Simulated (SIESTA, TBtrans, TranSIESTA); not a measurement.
# Transport through furandithiolate between two C chains, part 4 of 5

Wanted: T(E) and the current-voltage curve of furandithiolate between two C chains. The current runs along the third cell vector; the first and last atoms are layers of the leads.

SIESTA 5.4.2, TranSIESTA 5.4.2 and TBtrans 5.4.2; PBEsol, numerical atomic orbitals (DZP), PseudoDojo norm-conserving files converted to PSML; Green functions with half-infinite leads (the session's first sound run).

So far, conductance (G₀): step 4 (T(E) at 0 V, case first run) 0.526. Also open channels of the lead: step 4 2.00.

## 8. Transmission and current under bias, bias 0.5 V

This step: PBEsol, numerical atomic orbitals (DZP), PseudoDojo norm-conserving files converted to PSML; open system by non-equilibrium Green functions (TBtrans 5.4.2).

File TBT.fdf:

```
TS.Voltage 0.5 eV
%block TBT.k
  1 0 0 0.0
  0 1 0 0.0
  0 0 1 0.0
%endblock TBT.k
%block TBT.Contour.line
  from -2.0125 eV to 2.0125 eV
  delta 0.025 eV
  method mid-rule
%endblock TBT.Contour.line
TBT.T.Bulk true
TBT.DOS.Gf true
TBT.T.Eig 3
TBT.Elecs.Eta 0.0001 eV
TBT.DOS.A true
TBT.Current.Orb true
%include DEV.fdf
```

Launch:

```bash
OMP_NUM_THREADS=1 mpirun -n 4 tbtrans TBT.fdf > main.tbt0.5.out
```

The program printed:

```text
[set-up: chosen lines alone; mixer, timer, moment and ruler lines and repeats of a warning are left out throughout]
                           *  WELCOME TO TBtrans  *
reinit: Reading from file TBT.fdf
reinit: System Label: DEV
tbt: Number of transport k-points = 1
tbt: Electronic temperature (reference)             =  300.0000 K
tbt: Voltage                                        =    0.5000 Volts
tbt:           >> Electrodes <<
tbt: >> Left
tbt:   Chemical shift                               =    0.250000 eV
tbt:   Electronic temperature                       =  300.000000 K
[...]
tbt:   Chemical shift                               =   -0.250000 eV
tbt:   Electronic temperature                       =  300.000000 K
tbt:   Electrode self-energy imaginary Eta          =  0.1000E-03 eV
ts:              >> TBtrans contour <<
 Left principal cell is perfect!
 Right principal cell is perfect!
Region (13): [A]-device
  [ 7 -- 19 ]
  [ 1 -- 6 ]
  [ 7 -- 10 ]
  [ 20 -- 25 ]
Region (3): [TRI] device region
tbt: [memory] sum of electrode and sparse: 1.775 MB
tbt: Estimated file size of DEV.TBT.nc: 11.126 MB
[...]
Currents (ensure entire Fermi function window):
Left -> Right, V [V] / I [A]: 0.500000     V / 0.929472E-05 A
Left -> Right, V [V] / P [W]: 0.500000     V / -.237520E-05 W
```

It took 3.1 s on 4 MPI ranks of Arm Neoverse V1, shared host; peak memory 0.19 GiB.

One spin; bias 0.5 V. Transmission against energy, zero at the mean Fermi level:

energy (eV), transmission and a bar from the least value:
```
   -2.000      0.891 ##########################
   -1.800      0.890 ##########################
   -1.600      0.910 ###########################
   -1.400      0.944 ############################
   -1.200      0.977 ##############################
   -1.075      0.984 ##############################
   -1.000      0.979 ##############################
   -0.800      0.924 ############################
   -0.600      0.809 #######################
   -0.400      0.666 ##################
   -0.200      0.532 ############
    0.000      0.432 ########
    0.200      0.963 #############################
    0.400      0.263 ##
    0.600      0.240 #
    0.800      0.237 #
    1.000      0.268 ##
    1.200      0.385 #######
    1.400      0.697 ###################
    1.475      0.763 #####################
    1.600      0.579 ##############
    1.800      0.296 ###
    2.000      0.218
```

The current is 18.6 μA for both spins, so I/V is 0.480 G0. TBtrans prints one spin, half of that.

## 9. Self-consistent junction under bias, bias 0.75 V

This step: PBEsol, numerical atomic orbitals (DZP), PseudoDojo norm-conserving files converted to PSML; open system by non-equilibrium Green functions (TranSIESTA 5.4.2).

The bias moves on to 0.75 V from the last converged density.

File DEV.fdf:

```
SystemLabel DEV
NumberOfAtoms 25
NumberOfSpecies 4
%block ChemicalSpeciesLabel
  1 6 C
  2 16 S
  3 1 H
  4 8 O
%endblock ChemicalSpeciesLabel
LatticeConstant 1.0 Ang
%block LatticeVectors
  13.037247 0.000000 0.000000
  0.000000 9.000000 0.000000
  0.000000 0.000000 27.796685
%endblock LatticeVectors
AtomicCoordinatesFormat Ang
%block AtomicCoordinatesAndAtomicSpecies
  6.518624 4.500000 0.640000 1
  6.518624 4.500000 1.920000 1
  6.518624 4.500000 3.200000 1
  6.518624 4.500000 4.480000 1
  6.518624 4.500000 5.760000 1
  6.518624 4.500000 7.040000 1
  6.518624 4.500000 8.320000 1
  6.518624 4.500000 9.600000 1
  7.288869 4.500009 11.171376 2
  7.599806 4.500010 12.880809 1
  9.787247 4.500012 13.067274 3
  8.812696 4.500010 13.535436 1
  6.589421 4.500006 13.794983 4
  8.523318 4.499999 14.922528 1
  7.148519 4.500000 15.039180 1
  9.235031 4.499993 15.735956 3
  6.174122 4.500002 16.480929 2
  6.518624 4.500000 18.196685 1
  6.518624 4.500000 19.476685 1
  6.518624 4.500000 20.756685 1
  6.518624 4.500000 22.036685 1
  6.518624 4.500000 23.316685 1
  6.518624 4.500000 24.596685 1
  6.518624 4.500000 25.876685 1
  6.518624 4.500000 27.156685 1
%endblock AtomicCoordinatesAndAtomicSpecies
XC.Functional GGA
XC.Authors PBEsol
PAO.BasisSize DZP
PAO.EnergyShift 0.01 Ry
PAO.SplitNorm 0.15
Mesh.Cutoff 300 Ry
ElectronicTemperature 300 K
Spin non-polarized
MaxSCFIterations 120
SCF.MustConverge true
SCF.DM.Tolerance 0.002
SCF.H.Tolerance 0.03 eV
TS.SCF.DM.Tolerance 0.0001
TS.SCF.H.Tolerance 3.675e-04 Ry
SCF.Mixer.Method Pulay
SCF.Mixer.Weight 0.1
SCF.Mixer.History 4
WriteMullikenPop 1
%block kgrid.MonkhorstPack
  1 0 0 0.0
  0 1 0 0.0
  0 0 6 0.0
%endblock kgrid.MonkhorstPack
%block TS.Elecs
  Left
  Right
%endblock TS.Elecs
%block TS.Elec.Left
  HS ELEC.TSHS
  DM-init bulk
  chemical-potential Left
  semi-inf-direction -A3
  electrode-position 1
  bulk true
  Eta 0.0001 eV
  Out-of-core true
  tbt.Out-of-core false
%endblock TS.Elec.Left
%block TS.Elec.Right
  HS ELEC.TSHS
  DM-init bulk
  chemical-potential Right
  semi-inf-direction +A3
  electrode-position end -1
  bulk true
  Eta 0.0001 eV
  Out-of-core true
  tbt.Out-of-core false
%endblock TS.Elec.Right
%block TS.ChemPots
  Left
  Right
%endblock TS.ChemPots
%block TS.ChemPot.Left
  mu V/2
  contour.eq
    begin
      C-Left
      T-Left
    end
%endblock TS.ChemPot.Left
%block TS.Contour.C-Left
  part circle
  from -40.0 eV + V/2 to -10 kT + V/2
  points 25
  method g-legendre
%endblock TS.Contour.C-Left
%block TS.Contour.T-Left
  part tail
  from prev to inf
  points 10
  method g-fermi
%endblock TS.Contour.T-Left
%block TS.ChemPot.Right
  mu -V/2
  contour.eq
    begin
      C-Right
      T-Right
    end
%endblock TS.ChemPot.Right
%block TS.Contour.C-Right
  part circle
  from -40.0 eV - V/2 to -10 kT - V/2
  points 25
  method g-legendre
%endblock TS.Contour.C-Right
%block TS.Contour.T-Right
  part tail
  from prev to inf
  points 10
  method g-fermi
%endblock TS.Contour.T-Right
TS.Elecs.Neglect.Principal true
TS.Contours.Eq.Pole 2.5 eV
%block TS.Contours.nEq
  neq
%endblock TS.Contours.nEq
%block TS.Contour.nEq.neq
  part line
  from -|V|/2 - 5 kT to |V|/2 + 5 kT
  delta 0.02 eV
  method mid-rule
%endblock TS.Contour.nEq.neq
SaveElectrostaticPotential true
DM.UseSaveDM true
SolutionMethod transiesta
TS.Voltage 0.75 eV
TS.SCF.dQ.Converge false
TS.Contours.nEq.Eta 0.005 eV
```

Launch:

```bash
OMP_NUM_THREADS=1 mpirun -n 4 siesta DEV.fdf > main.scf0.75.out
```

The program printed:

```text
[...]
initatomlists: Number of atoms, orbitals, and projectors:     25   309   219
siesta: k-grid: Number of k-points = 4
ts: Voltage                                         =    0.7500 Volts
Attempting to read DM, EDM from TSDE file... Succeeded...
InitMesh: MESH = 144 x 96 x 300 = 4147200
[...]
iscf     Eharris(eV)        E_KS(eV)     FreeEng(eV)     dDmax    Ef(eV) dHmax(eV)
[...]
ts-scf:   13    -5533.320589    -5533.320385    -5533.320385  0.000177 -4.781960  0.001541
ts-q:    50.307    22.363     1.620    22.363     1.644 -0.668E-01
[...]
ts-q:    50.306    22.363     1.620    22.363     1.644 -0.671E-01
ts-scf:   16    -5533.321203    -5533.321406    -5533.321406  0.000047 -4.781960  0.001004
[...]
SCF Convergence by DM+H criterion
max |DM_out - DM_in|         :     0.0000467854
max |H_out - H_in|      (eV) :     0.0010041384
     Q(TS) - Q(dev)          :    -0.0670531772
SCF cycle converged after 16 iterations
Total charge                  [Q]  :     99.93295
Excess charge                [dQ]  : -6.70532E-02
siesta:         Total =   -4309.925766
siesta:         Fermi =      -4.781960
dhscf: Vacuum level (max, mean) =    0.303581   -0.236824 eV
Job completed
```

Wall time 21 s (4 MPI ranks); peak memory 1.2 GiB.

Electrostatic, mean over the points within 1.5 Å of the atoms' projections. The potential energy less that at 0 V, bias 0.75 V by z:

| z (Å) | potential energy less that at 0 V, bias 0.75 V (eV) |
| --- | --- |
| 0 | 0.375 |
| 1 | 0.362 |
| 2 | 0.349 |
| 3 | 0.337 |
| 4 | 0.327 |
| 5 | 0.320 |
| 6 | 0.320 |
| 7 | 0.326 |
| 8 | 0.300 |
| 9 | 0.285 |
| 10 | 0.266 |
| 11 | 0.266 |
| 12 | 0.212 |
| 13 | 0.0958 |
| 14 | 0.0446 |
| 15 | -0.0283 |
| 16 | -0.103 |
| 17 | -0.147 |
| 18 | -0.210 |
| 19 | -0.247 |
| 20 | -0.295 |
| 21 | -0.318 |
| 22 | -0.312 |
| 23 | -0.317 |
| 24 | -0.327 |
| 25 | -0.339 |
| 26 | -0.353 |
| 27 | -0.367 |

The open region is not held to a fixed charge; it ends 0.067 electron under neutrality, which can shift levels.

## 10. Transmission and current under bias, bias 0.75 V

This step: PBEsol, numerical atomic orbitals (DZP), PseudoDojo norm-conserving files converted to PSML; open system by non-equilibrium Green functions (TBtrans 5.4.2).

Edit TBT.fdf of step 8 so:

```diff
@@ -1,2 +1,2 @@
-TS.Voltage 0.5 eV
+TS.Voltage 0.75 eV
 %block TBT.k
```

Launch:

```bash
OMP_NUM_THREADS=1 mpirun -n 4 tbtrans TBT.fdf > main.tbt0.75.out
```

The program printed:

```text
[set-up: chosen lines alone; mixer, timer, moment and ruler lines and repeats of a warning are left out throughout]
                           *  WELCOME TO TBtrans  *
reinit: Reading from file TBT.fdf
reinit: System Label: DEV
tbt: Number of transport k-points = 1
tbt: Electronic temperature (reference)             =  300.0000 K
tbt: Voltage                                        =    0.7500 Volts
tbt:           >> Electrodes <<
tbt: >> Left
tbt:   Chemical shift                               =    0.375000 eV
tbt:   Electronic temperature                       =  300.000000 K
[...]
tbt:   Chemical shift                               =   -0.375000 eV
tbt:   Electronic temperature                       =  300.000000 K
tbt:   Electrode self-energy imaginary Eta          =  0.1000E-03 eV
ts:              >> TBtrans contour <<
 Left principal cell is perfect!
 Right principal cell is perfect!
Region (13): [A]-device
  [ 7 -- 19 ]
  [ 1 -- 6 ]
  [ 7 -- 10 ]
  [ 20 -- 25 ]
Region (3): [TRI] device region
tbt: [memory] sum of electrode and sparse: 1.775 MB
tbt: Estimated file size of DEV.TBT.nc: 11.126 MB
[...]
Currents (ensure entire Fermi function window):
Left -> Right, V [V] / I [A]: 0.750000     V / 0.144523E-04 A
Left -> Right, V [V] / P [W]: 0.750000     V / -.575433E-05 W
```

The job ended after 3.1 s (4 MPI ranks; peak memory 0.2 GiB).

One spin; bias 0.75 V. Table of transmission by energy, zero at the mean Fermi level:

energy (eV), transmission and a bar from the least value:
```
   -2.000      0.892 ###########################
   -1.800      0.884 ###########################
   -1.600      0.899 ###########################
   -1.400      0.930 ############################
   -1.200      0.962 ##############################
   -1.050      0.972 ##############################
   -1.000      0.971 ##############################
   -0.800      0.926 ############################
   -0.600      0.821 ########################
   -0.400      0.682 ###################
   -0.200      0.547 #############
    0.000      0.442 #########
    0.200      0.394 #######
    0.325      0.950 #############################
    0.400      0.249 ##
    0.600      0.240 #
    0.800      0.241 #
    1.000      0.280 ###
    1.200      0.423 ########
    1.400      0.752 #####################
    1.425      0.770 ######################
    1.600      0.508 ############
    1.800      0.269 ##
    2.000      0.206
```

The current is 28.9 μA for both spins, so I/V is 0.497 G0. TBtrans prints one spin, half of that.

## 11. Transmission and current under bias, bias 1 V

The self-consistent run for this step, of the same form as before, is left out; it ended after 16 cycles with 0.064 electron out of balance.

Edit TBT.fdf of step 10 so:

```diff
@@ -1,2 +1,2 @@
-TS.Voltage 0.75 eV
+TS.Voltage 1.0 eV
 %block TBT.k
```

Launch:

```bash
OMP_NUM_THREADS=1 mpirun -n 4 tbtrans TBT.fdf > main.tbt1.out
```

The program printed:

```text
[set-up: chosen lines alone; mixer, timer, moment and ruler lines and repeats of a warning are left out throughout]
                           *  WELCOME TO TBtrans  *
reinit: Reading from file TBT.fdf
reinit: System Label: DEV
tbt: Number of transport k-points = 1
tbt: Electronic temperature (reference)             =  300.0000 K
tbt: Voltage                                        =    1.0000 Volts
tbt:           >> Electrodes <<
tbt: >> Left
tbt:   Chemical shift                               =    0.500000 eV
tbt:   Electronic temperature                       =  300.000000 K
[...]
tbt:   Chemical shift                               =   -0.500000 eV
tbt:   Electronic temperature                       =  300.000000 K
tbt:   Electrode self-energy imaginary Eta          =  0.1000E-03 eV
ts:              >> TBtrans contour <<
 Left principal cell is perfect!
 Right principal cell is perfect!
Region (13): [A]-device
  [ 7 -- 19 ]
  [ 1 -- 6 ]
  [ 7 -- 10 ]
  [ 20 -- 25 ]
Region (3): [TRI] device region
tbt: [memory] sum of electrode and sparse: 1.775 MB
tbt: Estimated file size of DEV.TBT.nc: 11.126 MB
[...]
Currents (ensure entire Fermi function window):
Left -> Right, V [V] / I [A]:  1.00000     V / 0.201086E-04 A
Left -> Right, V [V] / P [W]:  1.00000     V / -.110517E-04 W
```

Wall time 3.1 s (4 MPI ranks); peak memory 0.2 GiB.

One spin; bias 1 V. Transmission against energy, zero at the mean Fermi level:

energy (eV), transmission and a bar from the least value:
```
   -2.000       0.89 ##########################
   -1.900       0.88 #########################
   -1.800       0.88 #########################
   -1.700       0.88 #########################
   -1.600       0.89 ##########################
   -1.500       0.90 ##########################
   -1.400       0.92 ###########################
   -1.300       0.93 ###########################
   -1.200       0.95 ############################
   -1.100       0.96 ############################
   -1.025       0.96 ############################
   -1.000       0.96 ############################
   -0.900       0.95 ############################
   -0.800       0.93 ###########################
   -0.700       0.88 ##########################
   -0.600       0.83 ########################
   -0.500       0.77 #####################
   -0.400       0.70 ###################
   -0.300       0.63 ################
   -0.200       0.56 ##############
   -0.100       0.50 ###########
    0.000       0.45 #########
    0.100       0.41 ########
    0.200       0.38 #######
    0.300       0.38 #######
    0.400       0.61 ###############
    0.425       1.00 ##############################
    0.500       0.23 #
    0.600       0.23 #
    0.700       0.23 #
    0.800       0.24 ##
    0.900       0.25 ##
    1.000       0.29 ###
    1.100       0.35 ######
    1.200       0.46 ##########
    1.300       0.64 ################
    1.400       0.78 ######################
    1.500       0.66 #################
    1.600       0.45 #########
    1.700       0.32 #####
    1.800       0.25 ##
    1.900       0.21 #
    2.000       0.20
```

The current is 40.2 μA for both spins, so I/V is 0.519 G0. TBtrans prints one spin, half of that.

## 12. Transmission and current under bias, bias 1.25 V

The self-consistent run for this step, of the same form as before, is left out; it ended after 21 cycles with 0.062 electron out of balance.

Edit TBT.fdf of step 11 so:

```diff
@@ -1,2 +1,2 @@
-TS.Voltage 1.0 eV
+TS.Voltage 1.25 eV
 %block TBT.k
```

Launch:

```bash
OMP_NUM_THREADS=1 mpirun -n 4 tbtrans TBT.fdf > main.tbt1.25.out
```

The program printed:

```text
[set-up: chosen lines alone; mixer, timer, moment and ruler lines and repeats of a warning are left out throughout]
                           *  WELCOME TO TBtrans  *
reinit: Reading from file TBT.fdf
reinit: System Label: DEV
tbt: Number of transport k-points = 1
tbt: Electronic temperature (reference)             =  300.0000 K
tbt: Voltage                                        =    1.2500 Volts
tbt:           >> Electrodes <<
tbt: >> Left
tbt:   Chemical shift                               =    0.625000 eV
tbt:   Electronic temperature                       =  300.000000 K
[...]
tbt:   Chemical shift                               =   -0.625000 eV
tbt:   Electronic temperature                       =  300.000000 K
tbt:   Electrode self-energy imaginary Eta          =  0.1000E-03 eV
ts:              >> TBtrans contour <<
 Left principal cell is perfect!
 Right principal cell is perfect!
Region (13): [A]-device
  [ 7 -- 19 ]
  [ 1 -- 6 ]
  [ 7 -- 10 ]
  [ 20 -- 25 ]
Region (3): [TRI] device region
tbt: [memory] sum of electrode and sparse: 1.775 MB
tbt: Estimated file size of DEV.TBT.nc: 11.126 MB
[...]
Currents (ensure entire Fermi function window):
Left -> Right, V [V] / I [A]:  1.25000     V / 0.263345E-04 A
Left -> Right, V [V] / P [W]:  1.25000     V / -.185302E-04 W
```

Run time: 3.1 s. Hardware: 4 MPI ranks; peak memory 0.2 GiB.

One spin; bias 1.25 V. Table of transmission by energy, zero at the mean Fermi level:

| energy (eV) | transmission |
| --- | --- |
| -2.000 | 0.894 |
| -1.900 | 0.881 |
| -1.800 | 0.875 |
| -1.700 | 0.874 |
| -1.600 | 0.879 |
| -1.500 | 0.888 |
| -1.400 | 0.902 |
| -1.300 | 0.917 |
| -1.200 | 0.933 |
| -1.100 | 0.945 |
| -1.000 | 0.949 |
| -0.900 | 0.943 |
| -0.800 | 0.923 |
| -0.700 | 0.887 |
| -0.600 | 0.837 |
| -0.500 | 0.776 |
| -0.400 | 0.708 |
| -0.300 | 0.640 |
| -0.200 | 0.574 |
| -0.100 | 0.514 |
| 0.000 | 0.462 |
| 0.100 | 0.420 |
| 0.200 | 0.388 |
| 0.300 | 0.370 |
| 0.400 | 0.384 |
| 0.500 | 0.629 |
| 0.525 | 0.946 |
| 0.600 | 0.223 |
| 0.700 | 0.210 |
| 0.800 | 0.226 |
| 0.900 | 0.247 |
| 1.000 | 0.284 |
| 1.100 | 0.353 |
| 1.200 | 0.479 |
| 1.300 | 0.676 |
| 1.375 | 0.780 |
| 1.400 | 0.780 |
| 1.500 | 0.611 |
| 1.600 | 0.411 |
| 1.700 | 0.295 |
| 1.800 | 0.235 |
| 1.900 | 0.204 |
| 2.000 | 0.190 |

The current is 52.7 μA for both spins, so I/V is 0.544 G0. TBtrans prints one spin, half of that.

## 13. The open system under bias, bias 1.5 V

This step: PBEsol, numerical atomic orbitals (DZP), PseudoDojo norm-conserving files converted to PSML; open system by non-equilibrium Green functions (TranSIESTA 5.4.2).

The bias moves on to 1.5 V from the last converged density.

Edit DEV.fdf of step 9 so:

```diff
@@ -150,3 +150,3 @@
 SolutionMethod transiesta
-TS.Voltage 0.75 eV
+TS.Voltage 1.5 eV
 TS.SCF.dQ.Converge false
```

Launch:

```bash
OMP_NUM_THREADS=1 mpirun -n 4 siesta DEV.fdf > main.scf1.5.out
```

The program printed:

```text
[...]
initatomlists: Number of atoms, orbitals, and projectors:     25   309   219
siesta: k-grid: Number of k-points = 4
ts: Voltage                                         =    1.5000 Volts
Attempting to read DM, EDM from TSDE file... Succeeded...
InitMesh: MESH = 144 x 96 x 300 = 4147200
[...]
iscf     Eharris(eV)        E_KS(eV)     FreeEng(eV)     dDmax    Ef(eV) dHmax(eV)
[...]
ts-scf:   13    -5533.025001    -5533.015786    -5533.015786  0.000329 -4.781960  0.004346
ts-q:    50.321    22.363     1.613    22.363     1.643 -0.596E-01
[...]
ts-q:    50.321    22.363     1.613    22.363     1.643 -0.595E-01
ts-scf:   16    -5533.010029    -5533.010721    -5533.010721  0.000063 -4.781960  0.000635
[...]
SCF Convergence by DM+H criterion
max |DM_out - DM_in|         :     0.0000632001
max |H_out - H_in|      (eV) :     0.0006350595
     Q(TS) - Q(dev)          :    -0.0594934025
SCF cycle converged after 16 iterations
Total charge                  [Q]  :     99.94051
Excess charge                [dQ]  : -5.94934E-02
siesta:         Total =   -4309.615081
siesta:         Fermi =      -4.781960
dhscf: Vacuum level (max, mean) =    0.678363   -0.221200 eV
Job completed
```

Elapsed: 23 s, on 4 MPI ranks; peak memory 1.2 GiB.

Electrostatic, mean over the points within 1.5 Å of the atoms' projections. Potential energy less that at 0 V, bias 1.5 V against z:

| z (Å) | potential energy less that at 0 V, bias 1.5 V (eV) |
| --- | --- |
| 0 | 0.750 |
| 1 | 0.722 |
| 2 | 0.696 |
| 3 | 0.672 |
| 4 | 0.651 |
| 5 | 0.637 |
| 6 | 0.637 |
| 7 | 0.649 |
| 8 | 0.590 |
| 9 | 0.555 |
| 10 | 0.539 |
| 11 | 0.523 |
| 12 | 0.441 |
| 13 | 0.196 |
| 14 | 0.0995 |
| 15 | -0.0380 |
| 16 | -0.174 |
| 17 | -0.256 |
| 18 | -0.391 |
| 19 | -0.477 |
| 20 | -0.585 |
| 21 | -0.632 |
| 22 | -0.620 |
| 23 | -0.630 |
| 24 | -0.651 |
| 25 | -0.676 |
| 26 | -0.704 |
| 27 | -0.733 |

The open region is not held to a fixed charge; it ends 0.059 electron under neutrality, which can shift levels.

(Part 4 of 5 ends here.)

[Logs are printed without paths, hosts, clocks, repeated set-up lines and the standing remarks that a program may print on its own settings, such as how far it seeks lower states.]

[Hosts, paths, dates, database ids (printed as entryN), source tags and the programs' standing remarks are cut or masked in the printed files.]

[The hand estimate by Mott's formula is printed only where it lies within 25 % of the full integral.]
